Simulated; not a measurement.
# ZrSe2 monolayer (2H): energy less the reference against strain, fitted and tested on a withheld row

System: ZrSe2 monolayer (2H), 1 Zr and 2 Se in the cell.

Method: DFT LDA, scalar-relativistic, plane waves, PAW; PAW set soft_1. Settings shared by all rows: cutoff 420 eV, 9×9×1 k-mesh. The width is clamped, so the contraction across the strain that a free sheet shows is left out. The starting cell was built on a prototype and not taken from a measurement. The PAW files were made for PBE; the program adapts parts of them to the functional of the run, but their partial waves stay those of PBE, an approximation that was not tested in this session. Only the zone centre was solved, so an instability at another wavevector cannot show here.

Energies are extrapolated to zero smearing, and E0 is that at rest; the cell is clamped and the atoms are relaxed.

Results; the value marked ? is withheld:

| strain (%) | energy less the reference (meV/atom) |
| --- | --- |
| -3 | 8.32 |
| -2 | 3.69 |
| -1 | 0.92 |
| 0 | 0.00 |
| 1 | 0.90 |
| 2 | 3.59 |
| 3 | 7.99 |
| 4 | ? |
| 5 | 21.74 |

Fit the rows given and predict the energy less the reference at strain = 4 %.

**Law.** Counted from rest, the energy starts with the square of the strain, and a cubic term holds the first anharmonic part. In symbols, E = c2 x² + c3 x³, x in %, with energy less the reference in meV/atom.

**Fit.** Least squares on 7 rows gives c2 = 0.9053 and c3 = -0.007046.

| strain (%) | computed | fit | computed − fit |
| --- | --- | --- | --- |
| -3 | 8.32 | 8.338 | -0.018 |
| -2 | 3.69 | 3.678 | 0.012 |
| -1 | 0.92 | 0.912 | 0.008 |
| 1 | 0.90 | 0.898 | 0.002 |
| 2 | 3.59 | 3.565 | 0.025 |
| 3 | 7.99 | 7.957 | 0.033 |
| 5 | 21.74 | 21.752 | -0.012 |

The cubic term is negative, so stretching costs less than compression of the same size.

**Prediction.** At strain = 4 % the law predicts 14.034 meV/atom. The computed value is 14.07 meV/atom, 0.036 above the prediction. The row lies between fitted rows, so this is an interpolation. The miss is 2 times the rms residual of the fit, 0.018.

Wall times in the study that this comes from, which may hold more runs than are used here (LDA, ZrSe2, 3 atoms, k-mesh 9×9×1, cutoff 420 eV), all on 4 threads of Arm Neoverse V1, shared host:

| run | runs | wall time |
| --- | --- | --- |
| cell relaxation | 2 | 18 to 24 s each |
| DFPT phonons | 9 | 65 to 92 s each |
| relaxation of atoms | 8 | 28 to 31 s each |

[Hosts, paths, dates, database ids (printed as entryN), source tags and the programs' standing remarks are cut or masked in the printed files.]
